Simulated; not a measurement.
# Deformation potentials of Hf2CO2 (MXene monolayer) by GW, part 2 of 4

Wanted: gap changes of Hf2CO2 (MXene monolayer) under several strains (per length; ions relaxed at each).

A semilocal functional, HSE06 and G0W0, plane waves, PAW. Known limits of the many-body steps: not at the basis limit; coarse mesh for a sheet; no spin-orbit coupling.

So far. Step 5 (Unstrained: PBE+SOC): The gap stands −0.04 eV against PBE. Step 6 (Unstrained: HSE06): The gap stands +0.77 eV against PBE.

## (7) Biaxial in xy +4.0 %: relaxing the ions

This step: DFT, PBE, plane waves, PAW; PAW set soft_1.

The cell differs from the one that the last finished run ended in (a 3.275 → 3.406 Å, b 3.275 → 3.406 Å).

File input.yaml:

```yaml
crystal:
  lattice:
    - [3.4055486867, 0.0, 0.0]
    - [-1.7027743433, 2.9492916765, 0.0]
    - [0.0, 0.0, 32.5]
  atoms:
    - { symbol: C, position: [0.0, 0.0, 0.5] }
    - { symbol: Hf, position: [0.3333333333, 0.6666666667, 0.542428826] }
    - { symbol: Hf, position: [0.6666666667, 0.3333333333, 0.457571174] }
    - { symbol: O, position: [0.6666666667, 0.3333333333, 0.5711778542] }
    - { symbol: O, position: [0.3333333333, 0.6666666667, 0.4288221458] }
  periodic: [true, true, false]
kpoints:
  mp_grid: { grid: [6, 6, 1] }
hamiltonian:
  xc: pbe
  pseudopotentials: { kind: paw, paw: { folder: soft_1 } }
scf:
  occupations: { method: fermi_dirac, width: 0.02 }
relax:
  f_tol: 0.01
```

Launch:

```
> dft run input.yaml --threads 4 --pin off --max-ram 17510MiB --backend cpu --events-out ev --progress --plain --runs-dir out
```

Numbers of over 12 decimals in the logs are rounded to 6 here.

Log:

```text
[...]
Crystal: 5 atoms, lattice volume = 326.429 Å³
Basis set: ecut = 420 eV, 6385 PW (Γ), exchange–correlation on 48×48×450 points (8 copies of the dense FFT grid, shifted against one another)
Bands: 41, of which v1, the nominal top of the filled ones, is band 34 counted from 1 (33 counted from 0)
Symmetry: 12 space group operations
[...]
k-points: 7 of 36
[...]
F+E_penalty+E_count = -32836.28706599 eV   max|allowed force component| = 7.707e-5 eV/Å
  cell:  # Å, volume = 326.4286 Å³
    - [3.405549, -2.88674611414632e-11, 0.0]
    - [-1.702774, 2.949292, 0.0]
    - [0.0, 0.0, 32.5]
  atoms:
    - { symbol: C, position: [0, 0, 0.500000] }
    - { symbol: Hf, position: [0.333333, 0.666667, 0.541898] }
    - { symbol: Hf, position: [0.666667, 0.333333, 0.458102] }
    - { symbol: O, position: [0.666667, 0.333333, 0.568703] }
    - { symbol: O, position: [0.333333, 0.666667, 0.431297] }
[key lines of the parts left out:]
SCF converged after 4 iterations
Free energy (F): -32836.287066 eV
Fermi energy:    -4.510414 eV
```

It took 7.3 s on 4 threads of Arm Neoverse V1, shared host; peak memory 0.69 GiB.

The steps of the relaxation:

```csv
step,energy less that of the first step (eV),largest force component (eV/Å)
1,0.0000,0.7889
2,0.0875,1.0976
3,-0.0572,0.1034
4,-0.0576,0.0126
5,-0.0576,0.0001
```

Relaxation step 2 was tried and not accepted.

Forces are held to the 12 operations that the run works with; a distortion that breaks them can't arise in this run.

The atoms that moved most (Å):

```csv
atom,dx,dy,dz,length
O5,0.000,0.000,0.080,0.080
O4,0.000,0.000,-0.080,0.080
Hf3,0.000,0.000,0.017,0.017
Hf2,0.000,0.000,-0.017,0.017
```

Final coordinates:

```cif
data_structure
_symmetry_space_group_name_H-M 'P 1'
_symmetry_Int_Tables_number 1
_cell_length_a 3.4055
_cell_length_b 3.4055
_cell_length_c 32.5000
_cell_angle_alpha 90.000
_cell_angle_beta 90.000
_cell_angle_gamma 120.000
_cell_volume 326.43
loop_
_atom_site_label
_atom_site_type_symbol
_atom_site_fract_x
_atom_site_fract_y
_atom_site_fract_z
_atom_site_occupancy
C1 C 0.00000 0.00000 0.50000 1
Hf2 Hf 0.33333 0.66667 0.54190 1
Hf3 Hf 0.66667 0.33333 0.45810 1
O4 O 0.66667 0.33333 0.56870 1
O5 O 0.33333 0.66667 0.43130 1
```

## (8) Biaxial in xy +4.0 %: PBE

File input.yaml:

```yaml
crystal:
  lattice:
    - [3.4055486867, 0.0, 0.0]
    - [-1.7027743433, 2.9492916765, 0.0]
    - [0.0, 0.0, 32.5]
  atoms:
    - { symbol: C, position: [0.0, 0.0, 0.5] }
    - { symbol: Hf, position: [0.3333333333, 0.6666666667, 0.5418978686] }
    - { symbol: Hf, position: [0.6666666667, 0.3333333333, 0.4581021314] }
    - { symbol: O, position: [0.6666666667, 0.3333333333, 0.5687031452] }
    - { symbol: O, position: [0.3333333333, 0.6666666667, 0.4312968548] }
  periodic: [true, true, false]
kpoints:
  mp_grid: { grid: [6, 6, 1] }
  band_path:
    path: [[0.0, 0.0, 0.0], [0.5, 0.0, 0.0], [0.3333333333, 0.3333333333, 0.0]]
    npoints: 1
hamiltonian:
  xc: pbe
  pseudopotentials: { kind: paw, paw: { folder: soft_1 } }
scf:
  occupations: { method: fermi_dirac, width: 0.02 }
  n_extra_bands: 5
output:
  eigenvalues: true
  forces: true
  stress: true
```

Log:

```text
[...]
Crystal: 5 atoms, lattice volume = 326.429 Å³
Basis set: ecut = 420 eV, 6385 PW (Γ), exchange–correlation on 48×48×450 points (8 copies of the dense FFT grid, shifted against one another)
Bands: 39, of which v1, the nominal top of the filled ones, is band 34 counted from 1 (33 counted from 0)
Symmetry: 12 space group operations
[...]
k-points: 7 of 36
[...]
k-point 0: bands = [... 30 lower, -8.9037, -6.2693, -5.1294, -5.1294, -3.0959, -3.0959, -2.6430, -1.4729, ... 1 higher]
  k-point 1: bands = [... 30 lower, -8.6793, -6.6911, -5.8693, -5.8300, -3.3133, -2.1960, -2.1580, -1.4927, ... 1 higher]
  k-point 2: bands = [... 30 lower, -8.8489, -7.4159, -6.3690, -6.2290, -3.6992, -1.4995, -1.2882, -1.1552, ... 1 higher]
  k-point 6: bands = [... 30 lower, -8.8819, -7.2382, -7.1554, -7.1554, -2.7450, -1.9692, -1.9692, -0.9214, ... 1 higher]
[key lines of the parts left out:]
SCF converged after 12 iterations
Free energy (F): -32836.287066 eV
Fermi energy:    -4.510347 eV
P = ½ c Tr σ = -12.1182 N/m
```

Elapsed: 3.1 s, on 4 threads; peak memory 0.7 GiB; 11 s of CPU time.

This step gave:

```yaml
gap: 1.246 eV
valence_top_at: Γ
conduction_bottom_at: M
least_direct_gap: 2.033 eV
ionisation_potential_top_face: 5.129 eV
electron_affinity_top_face: 3.883 eV
```

The gap is indirect, with the least direct gap 0.79 eV higher.

## (9) Biaxial in xy +4.0 %: G0W0

This step: G0W0 on PBE, plane waves, PAW; PAW set soft_1.

input.yaml, the sections that differ from step 8:

```yaml
kpoints:
  mp_grid: { grid: [6, 6, 1] }
scf:
  occupations: { method: fixed }
gw:
  n_empty_bands: 318
  ecut_chi: 60.0
  qp_bands: [v2, c2]
  qp_kpoints: band_edges
  screening: { model: contour_deformation }
# crystal, hamiltonian: as in step 8
# output: removed
```

Log:

```text
[...]
Crystal: 5 atoms, lattice volume = 326.429 Å³
Basis set: ecut = 420 eV, 6385 PW (Γ)
Bands: 41, of which v1, the nominal top of the filled ones, is band 34 counted from 1 (33 counted from 0)
Symmetry: 12 space group operations
[...]
k-points: 7 of 36
[...]
1    36     -2.1959   -11.9319    -4.4282   -17.2933  0.7400    -1.2247    -1.2627  root
[...]
6    33     -7.1554   -21.5056     3.4849   -17.7573  0.7070    -7.4206    -7.4189  root
     6    34     -7.1554   -21.5056     3.4849   -17.7573  0.7070    -7.4206    -7.4189  root
     6    35     -2.7449   -11.6449    -4.3755   -16.9592  0.7458    -1.7716    -1.8062  root
     6    36     -1.9691   -10.4691    -4.7090   -16.0520  0.7369    -1.0644    -1.0951  root
[key lines of the parts left out:]
SCF converged after 11 iterations
Free energy (F): -32836.287091 eV
Fermi energy:    -5.129430 eV
```

Wall time 1.9 min (4 threads); peak memory 2.1 GiB; 7.2 min of CPU time.

This step gave:

| Item | Value |
| --- | --- |
| bands summed | 352 |
| plane waves in the screening matrix | 341 |
| G0W0 gap on the mesh | 2.122 eV |
| k of the valence top | 0, 0, 0 |
| k of the conduction bottom | 0, -0.5, 0 |
| starting gap on the mesh | 1.246 eV |
| least direct G0W0 gap on the computed points | 2.988 eV |

The gap on the mesh goes from 1.25 eV to 2.12 eV, a correction of +0.88 eV. Between the two edge states, bare exchange in place of the xc potential would open the gap by 6.13 eV, and correlation takes back 5.25 eV.

## (10) Biaxial in xy +4.0 %: PBE+SOC

This step: DFT, PBE with spin-orbit coupling, plane waves, PAW; PAW set soft_1.

Changes to input.yaml since step 9:

```diff
@@ -14,12 +14,17 @@
   mp_grid: { grid: [6, 6, 1] }
+  band_path:
+    path: [[0.0, 0.0, 0.0], [0.5, 0.0, 0.0], [0.3333333333, 0.3333333333, 0.0]]
+    npoints: 1
 hamiltonian:
   xc: pbe
-  pseudopotentials: { kind: paw, paw: { folder: soft_1 } }
+  pseudopotentials: { kind: paw_fr, paw: { folder: soft_1 } }
 scf:
-  occupations: { method: fixed }
-gw:
-  n_empty_bands: 318
-  ecut_chi: 60.0
-  qp_bands: [v2, c2]
-  qp_kpoints: band_edges
-  screening: { model: contour_deformation }
+  occupations: { method: fermi_dirac, width: 0.02 }
+  n_extra_bands: 10
+magnetization:
+  noncollinear: true
+  spin_orbit: true
+output:
+  eigenvalues: true
+  forces: true
+  stress: true
```

Log:

```text
[...]
Crystal: 5 atoms, lattice volume = 326.429 Å³
Basis set: ecut = 420 eV, 6385 PW (Γ), exchange–correlation on 48×48×450 points (8 copies of the dense FFT grid, shifted against one another)
Bands: 78, of which v1, the nominal top of the filled ones, is band 68 counted from 1 (67 counted from 0)
Symmetry: 12 space group operations + 12 with time reversal
[...]
k-point 1: bands = [... 64 lower, -5.8768, -5.8768, -5.8245, -5.8245, -3.3191, -3.3191, -2.2617, -2.2617, ... 6 higher]
  k-point 2: bands = [... 64 lower, -6.3884, -6.3884, -6.1988, -6.1988, -3.6987, -3.6987, -1.5517, -1.5517, ... 6 higher]
  k-point 6: bands = [... 64 lower, -7.1706, -7.1706, -7.0727, -7.0727, -2.7440, -2.7440, -1.9802, -1.9802, ... 6 higher]
[key lines of the parts left out:]
SCF converged after 11 iterations
Magnetization: |M| = 0.0000 μB,  M = (+0.0000, +0.0000, +0.0000) μB
Free energy (F): -32873.557599 eV
Fermi energy:    -4.495285 eV
P = ½ c Tr σ = -12.3150 N/m
```

The job ended after 21 s (4 threads; peak memory 1.8 GiB; 79 s of CPU time).

This step gave:

```yaml
gap: 1.204 eV
valence_top_at: Γ
conduction_bottom_at: M
least_direct_gap: 1.920 eV
ionisation_potential_top_face: 5.086 eV
electron_affinity_top_face: 3.883 eV
```

The gap stands −0.04 eV against PBE.

## (11) Biaxial in xy +4.0 %: HSE06

This step: DFT, HSE06, plane waves, PAW; PAW set soft_1.

input.yaml, the sections that differ from step 10:

```yaml
hamiltonian:
  xc: hse06
  pseudopotentials: { kind: paw, paw: { folder: soft_1 } }
scf:
  occupations: { method: fixed }
  n_extra_bands: 5
output:
  eigenvalues: true
  write_density: true
  write_potential: true
  elf: true
  volumetric_format: npy
# crystal, kpoints: as in step 10
# magnetization: removed
```

Log:

```text
[...]
Crystal: 5 atoms, lattice volume = 326.429 Å³
Basis set: ecut = 420 eV, 6385 PW (Γ)
Bands: 39, of which v1, the nominal top of the filled ones, is band 34 counted from 1 (33 counted from 0)
Symmetry: 12 space group operations
[...]
k-points: 7 of 36
[...]
SCF iter   8: F=-32836.294324 eV  HF=-32836.294441 eV  |F-HF|=1.16e-4  |Δ(HF+E_count)|=   2.54e-4  Δρ=1.85e-4  dr2=1.53e-4  ethr=1.45e-6  ⟨swp⟩=4.0  Hψ=653  notcnv=0
[...]
k-point 0: bands = [... 30 lower, -10.0618, -6.9579, -5.6491, -5.6491, -2.6681, -2.6681, -2.2478, -1.1317, ... 1 higher]
  k-point 1: bands = [... 30 lower, -9.8334, -7.3080, -6.5673, -6.3688, -2.9440, -1.6940, -1.6937, -1.0284, ... 1 higher]
  k-point 2: bands = [... 30 lower, -10.0119, -8.2609, -6.9979, -6.9474, -3.4037, -0.9083, -0.6572, -0.5465, ... 1 higher]
  k-point 6: bands = [... 30 lower, -10.0455, -8.0259, -8.0159, -8.0159, -2.2577, -1.4111, -1.4111, -0.2633, ... 1 higher]
  the weakly bound empty levels are not read free of the cell's end (exact_exchange)
[key lines of the parts left out:]
Free energy (F): -32836.649570 eV
Fermi energy:    -5.649114 eV
```

The job ended after 79 s (4 threads; peak memory 4.9 GiB; 4.9 min of CPU time).

This step gave:

```
gap                             : 2.033 eV
valence top at                  : Γ
conduction bottom at            : M
least direct gap                : 2.981 eV
ionisation potential (top face) : 5.649 eV
electron affinity (top face)    : 3.616 eV
```

The gap stands +0.79 eV against PBE.

## (12) Biaxial in xy +3.0 %: relaxing the ions

This step: DFT, PBE, plane waves, PAW; PAW set soft_1.

The cell differs from the one that the last finished run ended in (a 3.406 → 3.373 Å, b 3.406 → 3.373 Å).

File input.yaml:

```yaml
crystal:
  lattice:
    - [3.3728030262, 0.0, 0.0]
    - [-1.6864015131, 2.9209331027, 0.0]
    - [0.0, 0.0, 32.5]
  atoms:
    - { symbol: C, position: [0.0, 0.0, 0.5] }
    - { symbol: Hf, position: [0.3333333333, 0.6666666667, 0.542428826] }
    - { symbol: Hf, position: [0.6666666667, 0.3333333333, 0.457571174] }
    - { symbol: O, position: [0.6666666667, 0.3333333333, 0.5711778542] }
    - { symbol: O, position: [0.3333333333, 0.6666666667, 0.4288221458] }
  periodic: [true, true, false]
kpoints:
  mp_grid: { grid: [6, 6, 1] }
hamiltonian:
  xc: pbe
  pseudopotentials: { kind: paw, paw: { folder: soft_1 } }
scf:
  occupations: { method: fermi_dirac, width: 0.02 }
relax:
  f_tol: 0.01
output:
  write_density: true
  write_potential: true
  elf: true
  volumetric_format: npy
```

Log:

```text
[...]
Crystal: 5 atoms, lattice volume = 320.181 Å³
Basis set: ecut = 420 eV, 6301 PW (Γ), exchange–correlation on 48×48×450 points (8 copies of the dense FFT grid, shifted against one another)
Bands: 41, of which v1, the nominal top of the filled ones, is band 34 counted from 1 (33 counted from 0)
Symmetry: 12 space group operations
[...]
k-points: 7 of 36
[...]
F+E_penalty+E_count = -32836.41636876 eV   max|allowed force component| = 9.125e-3 eV/Å
  cell:  # Å, volume = 320.1813 Å³
    - [3.372803, 0.0, 0.0]
    - [-1.686402, 2.920933, 0.0]
    - [0.0, 0.0, 32.5]
  atoms:
    - { symbol: C, position: [0, 0, 0.500000] }
    - { symbol: Hf, position: [0.333333, 0.666667, 0.542014] }
    - { symbol: Hf, position: [0.666667, 0.333333, 0.457986] }
    - { symbol: O, position: [0.666667, 0.333333, 0.569291] }
    - { symbol: O, position: [0.333333, 0.666667, 0.430709] }
[key lines of the parts left out:]
SCF converged after 2 iterations
Free energy (F): -32836.416369 eV
Fermi energy:    -4.585562 eV
```

It took 8.9 s on 4 threads; peak memory 0.7 GiB.

Relaxation path:

| step | energy less that of the first step (eV) | largest force component (eV/Å) |
| --- | --- | --- |
| 1 | 0.0000 | 0.6231 |
| 2 | 0.0387 | 0.7996 |
| 3 | -0.0343 | 0.0774 |
| 4 | -0.0345 | 0.0091 |
| 5 | -0.0345 | 0.0091 |

Relaxation step 2 was tried and not accepted.

Forces are held to the 12 operations that the run works with; a distortion that breaks them can't arise in this run.

The atoms that moved most (Å):

```
atom     dx     dy      dz  length
  O5  0.000  0.000   0.061   0.061
  O4  0.000  0.000  -0.061   0.061
 Hf2  0.000  0.000  -0.013   0.013
 Hf3  0.000  0.000   0.013   0.013
```

Final coordinates:

```xyz
5
Lattice="3.3728 0.0000 0.0000 -1.6864 2.9209 0.0000 0.0000 0.0000 32.5000" Properties=species:S:1:pos:R:3
C     0.0000    0.0000   16.2500
Hf    0.0000    1.9473   17.6154
Hf    1.6864    0.9736   14.8846
O     1.6864    0.9736   18.5019
O     0.0000    1.9473   13.9981
```

## (13) Biaxial in xy +3.0 %: PBE

File input.yaml:

```yaml
crystal:
  lattice:
    - [3.3728030262, 0.0, 0.0]
    - [-1.6864015131, 2.9209331027, 0.0]
    - [0.0, 0.0, 32.5]
  atoms:
    - { symbol: C, position: [0.0, 0.0, 0.5] }
    - { symbol: Hf, position: [0.3333333333, 0.6666666667, 0.5420137419] }
    - { symbol: Hf, position: [0.6666666667, 0.3333333333, 0.4579862581] }
    - { symbol: O, position: [0.6666666667, 0.3333333333, 0.5692906094] }
    - { symbol: O, position: [0.3333333333, 0.6666666667, 0.4307093906] }
  periodic: [true, true, false]
kpoints:
  mp_grid: { grid: [6, 6, 1] }
  band_path:
    path: [[0.0, 0.0, 0.0], [0.5, 0.0, 0.0], [0.3333333333, 0.3333333333, 0.0]]
    npoints: 1
hamiltonian:
  xc: pbe
  pseudopotentials: { kind: paw, paw: { folder: soft_1 } }
scf:
  occupations: { method: fermi_dirac, width: 0.02 }
  n_extra_bands: 5
output:
  eigenvalues: true
  forces: true
  stress: true
  write_density: true
  write_potential: true
  elf: true
  volumetric_format: npy
```

Log:

```text
[...]
Crystal: 5 atoms, lattice volume = 320.181 Å³
Basis set: ecut = 420 eV, 6301 PW (Γ), exchange–correlation on 48×48×450 points (8 copies of the dense FFT grid, shifted against one another)
Bands: 39, of which v1, the nominal top of the filled ones, is band 34 counted from 1 (33 counted from 0)
Symmetry: 12 space group operations
[...]
k-points: 7 of 36
[...]
k-point 0: bands = [... 30 lower, -9.0659, -6.3713, -5.1777, -5.1777, -3.0914, -3.0914, -2.6424, -1.4391, ... 1 higher]
  k-point 1: bands = [... 30 lower, -8.8137, -6.7697, -5.9800, -5.8801, -3.3559, -2.1901, -2.1587, -1.4554, ... 1 higher]
  k-point 2: bands = [... 30 lower, -8.9684, -7.5593, -6.4042, -6.3593, -3.7861, -1.5377, -1.2493, -1.0835, ... 1 higher]
  k-point 6: bands = [... 30 lower, -8.9650, -7.3744, -7.2993, -7.2993, -2.7406, -1.9254, -1.9254, -0.8979, ... 1 higher]
[key lines of the parts left out:]
SCF converged after 11 iterations
Free energy (F): -32836.416369 eV
Fermi energy:    -4.585512 eV
P = ½ c Tr σ = -9.4083 N/m
```

Wall time 3.2 s (4 threads); peak memory 0.7 GiB.

This step gave:

```
gap                             : 1.192 eV
valence top at                  : Γ
conduction bottom at            : M
least direct gap                : 2.086 eV
ionisation potential (top face) : 5.178 eV
electron affinity (top face)    : 3.985 eV
```

The gap is indirect, with the least direct gap 0.89 eV higher.

## (14) Biaxial in xy +3.0 %: G0W0

This step: G0W0 on PBE, plane waves, PAW; PAW set soft_1.

input.yaml, the sections that differ from step 13:

```yaml
kpoints:
  mp_grid: { grid: [6, 6, 1] }
scf:
  occupations: { method: fixed }
gw:
  n_empty_bands: 318
  ecut_chi: 60.0
  qp_bands: [v2, c2]
  qp_kpoints: band_edges
  screening: { model: contour_deformation }
# crystal, hamiltonian: as in step 13
# output: removed
```

Log:

```text
[...]
Crystal: 5 atoms, lattice volume = 320.181 Å³
Basis set: ecut = 420 eV, 6301 PW (Γ)
Bands: 41, of which v1, the nominal top of the filled ones, is band 34 counted from 1 (33 counted from 0)
Symmetry: 12 space group operations
[...]
k-points: 7 of 36
[...]
1    36     -2.1899   -11.9701    -4.4534   -17.3585  0.7394    -1.2198    -1.2549  root
[...]
6    33     -7.2991   -21.5858     3.5143   -17.8000  0.7098    -7.5728    -7.5707  root
     6    34     -7.2991   -21.5858     3.5143   -17.8000  0.7098    -7.5728    -7.5707  root
     6    35     -2.7405   -11.7317    -4.3739   -17.0460  0.7463    -1.7668    -1.8002  root
     6    36     -1.9253   -10.5500    -4.7276   -16.1558  0.7383    -1.0166    -1.0471  root
[key lines of the parts left out:]
SCF converged after 11 iterations
Free energy (F): -32836.416415 eV
Fermi energy:    -5.177538 eV
```

It took 1.8 min on 4 threads; peak memory 2 GiB.

This step gave:

```
bands summed                                 : 352
plane waves in the screening matrix          : 341
G0W0 gap on the mesh                         : 2.064 eV
k of the valence top                         : 0, 0, 0
k of the conduction bottom                   : 0, -0.5, 0
starting gap on the mesh                     : 1.192 eV
least direct G0W0 gap on the computed points : 3.046 eV
```

The gap on the mesh goes from 1.19 eV to 2.06 eV, a correction of +0.87 eV. Between the two edge states, bare exchange in place of the xc potential would open the gap by 6.10 eV, and correlation takes back 5.23 eV.

(Part 2 of 4 ends here.)

[Paths, hosts, dates, memory and timing lines, banners, echoed tables and standing remarks are left out of the program output.]

[Logs are printed without paths, hosts, clocks, repeated set-up lines and the standing remarks that a program may print on its own settings, such as how far it seeks lower states.]

[Runs of the session that timed out or met a known fault of the program may be left out.]

[Cells called generated may have been cut or substituted from an entry of the Crystallography Open Database or the Materials Project.]

[Hosts, paths, dates, database ids (printed as entryN), source tags and the programs' standing remarks are cut or masked in the printed files.]
